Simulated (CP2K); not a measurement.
# Near-edge X-ray absorption of benzonitrile by TDDFT, part 2 of 2

Where do the core excitations of benzonitrile lie (N K edge), and which settings decide that?

CP2K 2026.2; core excitations of benzonitrile by linear-response TDDFT with core-valence separation.

So far. Step 4 (GW2X correction, N K edge): Against PBEh(45%) in aug-cc-pVDZ, the leading line moves by +5.28 eV, to 400.46 eV. Step 5 (Another basis, N K edge): Against PBEh(45%) in aug-cc-pVDZ, the leading line moves by -0.51 eV, to 394.67 eV; the strength of N1's goes from 0.0463 to 0.0488.

**6. Full TDDFT, N K edge**

Level of this step: core excitations by linear-response TDDFT with core-valence separation, all-electron GAPW, PBEh(45%) (CP2K).

Changed: the Tamm–Dancoff approximation dropped. The orbitals of the earlier run with this functional and basis are copied in, so most of the SCF is skipped.

Input file run.inp:

```
&GLOBAL
  PROJECT mol
  RUN_TYPE ENERGY
  PRINT_LEVEL LOW
  PREFERRED_DIAG_LIBRARY SCALAPACK
&END GLOBAL
&FORCE_EVAL
  &DFT
    BASIS_SET_FILE_NAME EMSL_BASIS_SETS
    POTENTIAL_FILE_NAME POTENTIAL
    AUTO_BASIS RI_XAS MEDIUM
    CHARGE 0
    &MGRID
      CUTOFF 300
      REL_CUTOFF 50
      NGRIDS 5
    &END MGRID
    &QS
      METHOD GAPW
    &END QS
    &POISSON
      PERIODIC NONE
      PSOLVER WAVELET
    &END POISSON
    &SCF
      SCF_GUESS RESTART
      EPS_SCF 1.0E-07
      MAX_SCF 60
    &END SCF
    &XC
      &XC_FUNCTIONAL
        &HYB_GGA_XC_PBEH
          _BETA 0.45
        &END HYB_GGA_XC_PBEH
      &END XC_FUNCTIONAL
      &HF
        FRACTION 0.45
        &MEMORY
          MAX_MEMORY 6000
        &END MEMORY
      &END HF
    &END XC
    &XAS_TDP
      &DONOR_STATES
        DEFINE_EXCITED BY_INDEX
        ATOM_LIST 1
        STATE_TYPES 1s
        N_SEARCH 8
        LOCALIZE
      &END DONOR_STATES
      TAMM_DANCOFF F
      N_EXCITED 30
      GRID N 150 200
      &KERNEL
        RI_REGION 3
        &XC_FUNCTIONAL
          &HYB_GGA_XC_PBEH
            _BETA 0.45
          &END HYB_GGA_XC_PBEH
        &END XC_FUNCTIONAL
        &EXACT_EXCHANGE
          FRACTION 0.45
        &END EXACT_EXCHANGE
      &END KERNEL
    &END XAS_TDP
    &LOCALIZE
    &END LOCALIZE
  &END DFT
  &SUBSYS
    &CELL
      ABC 15 15 15
      PERIODIC NONE
    &END CELL
    &TOPOLOGY
      &CENTER_COORDINATES
      &END CENTER_COORDINATES
    &END TOPOLOGY
    &COORD
      N     3.603092    0.644174    0.042659
      C     2.454902    0.436464    0.027369
      C     1.047274    0.185494    0.010665
      C     0.142412    1.259359    0.102663
      C    -1.228714    1.008386    0.087134
      C    -1.703936   -0.303076   -0.018788
      C    -0.804264   -1.370332   -0.109758
      C     0.569512   -1.134178   -0.095567
      H     0.523542    2.275864    0.185786
      H    -1.929054    1.839855    0.158213
      H    -2.777061   -0.492242   -0.031295
      H    -1.175160   -2.391344   -0.193135
      H     1.277454   -1.958424   -0.165947
    &END COORD
    &KIND N
      BASIS_SET aug-cc-pVDZ
      POTENTIAL ALL
    &END KIND
    &KIND C
      BASIS_SET aug-cc-pVDZ
      POTENTIAL ALL
    &END KIND
    &KIND H
      BASIS_SET aug-cc-pVDZ
      POTENTIAL ALL
    &END KIND
  &END SUBSYS
&END FORCE_EVAL
```

On the command line:

```bash
> OMP_NUM_THREADS=4 cp2k.psmp -i run.inp -o run.out
```

Numbers of over 12 decimals in the logs are rounded to 6 here.

Output:

```text
 [... SCF ...]
 Total energy:                                              -324.164453
 [...]
  # Start of calculations for donor state of type 1s for atom   1 of kind N
    The following localized MO(s) have been associated with the donor state(s)
    based on the overlap with the components of a minimal STO basis:
                                             Spin   MO index     overlap(sum)
                                                1          1          0.99287
    The next best overlap for spin 1 is 0.00000 for MO with index    1
    Mulliken population analysis retricted to the associated MO(s) yields:
                                                  Spin  MO index     charge
                                                     1         1      0.993
    Calculations done:
    First singlet XAS excitation energy (eV):                395.182779
  !===========================================================================!
  !     End of TDDFPT driven X-rays absorption spectroscopy calculations      !
  !===========================================================================!
 ENERGY| Total FORCE_EVAL ( QS ) energy [hartree]           -324.164453
```

It took 22 s on 4 threads of Arm Neoverse V1, shared host; peak memory 3.1 GiB.

Against PBEh(45%) in aug-cc-pVDZ, the leading lines stay where they were.

**7. Another input, N K edge**

In this try the input is made faulty on purpose, to show what that does.

Input file run.inp:

```
&GLOBAL
  PROJECT mol
  RUN_TYPE ENERGY
  PRINT_LEVEL LOW
  PREFERRED_DIAG_LIBRARY SCALAPACK
&END GLOBAL
&FORCE_EVAL
  &DFT
    BASIS_SET_FILE_NAME EMSL_BASIS_SETS
    POTENTIAL_FILE_NAME POTENTIAL
    AUTO_BASIS RI_XAS MEDIUM
    CHARGE 0
    &MGRID
      CUTOFF 300
      REL_CUTOFF 50
      NGRIDS 5
    &END MGRID
    &QS
      METHOD GAPW
    &END QS
    &POISSON
      PERIODIC NONE
      PSOLVER WAVELET
    &END POISSON
    &SCF
      SCF_GUESS RESTART
      EPS_SCF 1.0E-07
      MAX_SCF 60
    &END SCF
    &XC
      &XC_FUNCTIONAL
        &HYB_GGA_XC_PBEH
          _BETA 0.45
        &END HYB_GGA_XC_PBEH
      &END XC_FUNCTIONAL
      &HF
        FRACTION 0.45
        &MEMORY
          MAX_MEMORY 6000
        &END MEMORY
      &END HF
    &END XC
    &XAS_TDP
      &DONOR_STATES
        DEFINE_EXCITED BY_INDEX
        ATOM_LIST 1
        STATE_TYPES 1s
        N_SEARCH 8
        LOCALIZE
      &END DONOR_STATES
      TAMM_DANCOFF T
      N_EXCITED 2
      GRID N 150 200
      &KERNEL
        RI_REGION 3
        &XC_FUNCTIONAL
          &HYB_GGA_XC_PBEH
            _BETA 0.45
          &END HYB_GGA_XC_PBEH
        &END XC_FUNCTIONAL
        &EXACT_EXCHANGE
          FRACTION 0.45
        &END EXACT_EXCHANGE
      &END KERNEL
    &END XAS_TDP
    &LOCALIZE
    &END LOCALIZE
  &END DFT
  &SUBSYS
    &CELL
      ABC 15 15 15
      PERIODIC NONE
    &END CELL
    &TOPOLOGY
      &CENTER_COORDINATES
      &END CENTER_COORDINATES
    &END TOPOLOGY
    &COORD
      N     3.603092    0.644174    0.042659
      C     2.454902    0.436464    0.027369
      C     1.047274    0.185494    0.010665
      C     0.142412    1.259359    0.102663
      C    -1.228714    1.008386    0.087134
      C    -1.703936   -0.303076   -0.018788
      C    -0.804264   -1.370332   -0.109758
      C     0.569512   -1.134178   -0.095567
      H     0.523542    2.275864    0.185786
      H    -1.929054    1.839855    0.158213
      H    -2.777061   -0.492242   -0.031295
      H    -1.175160   -2.391344   -0.193135
      H     1.277454   -1.958424   -0.165947
    &END COORD
    &KIND N
      BASIS_SET aug-cc-pVDZ
      POTENTIAL ALL
    &END KIND
    &KIND C
      BASIS_SET aug-cc-pVDZ
      POTENTIAL ALL
    &END KIND
    &KIND H
      BASIS_SET aug-cc-pVDZ
      POTENTIAL ALL
    &END KIND
  &END SUBSYS
&END FORCE_EVAL
```

Output:

```text
 [... SCF ...]
 Total energy:                                              -324.164453
 [...]
  # Start of calculations for donor state of type 1s for atom   1 of kind N
    The following localized MO(s) have been associated with the donor state(s)
    based on the overlap with the components of a minimal STO basis:
                                             Spin   MO index     overlap(sum)
                                                1          1          0.99287
    The next best overlap for spin 1 is 0.00000 for MO with index    1
    Mulliken population analysis retricted to the associated MO(s) yields:
                                                  Spin  MO index     charge
                                                     1         1      0.993
    Calculations done:
    First singlet XAS excitation energy (eV):                395.183752
  !===========================================================================!
  !     End of TDDFPT driven X-rays absorption spectroscopy calculations      !
  !===========================================================================!
 ENERGY| Total FORCE_EVAL ( QS ) energy [hartree]           -324.164453
```

Elapsed: 22 s, on 4 threads; peak memory 3.1 GiB.

The input has a fault: far too few excited states. Against PBEh(45%) in aug-cc-pVDZ, the leading lines stay where they were.

```tsv
atom	energy (eV)	states	strength, one atom
N1 (bonded to C)	395.18	1	0.0463
	395.69	1	0.0561
```

**8. The N K edge level by level**

```tsv
level	exact exchange (%)	N1 (eV)
PBEh(45%)	45	395.18
PBEh(45%) + GW2X	45	400.46
```

Leading lines.

**9. Outcome**

```json
{"N 1s ionisation energy, PBEh(45%) + GW2X": "N1 406.02 eV", "N K edge, leading lines, PBEh(45%) + GW2X": "N1 400.46 eV"}
```

Lines are vertical, at one geometry, with no vibrational structure. GW2X ionisation energies and lines can be off by 1 to 2 eV either way, and a good line position may hide errors that cancel. These values hold no scalar relativity, about 0.2 eV for N 1s. Rydberg lines, and the discretised continuum above threshold, depend on the basis and the box.

[Banner, clock and machine lines of the logs are left out without a mark of their own.]

[Logs are printed without paths, hosts, clocks, repeated set-up lines and the standing remarks that a program may print on its own settings, such as how far it seeks lower states.]

[Hosts, paths, dates, database ids (printed as entryN), source tags and the programs' standing remarks are cut or masked in the printed files.]
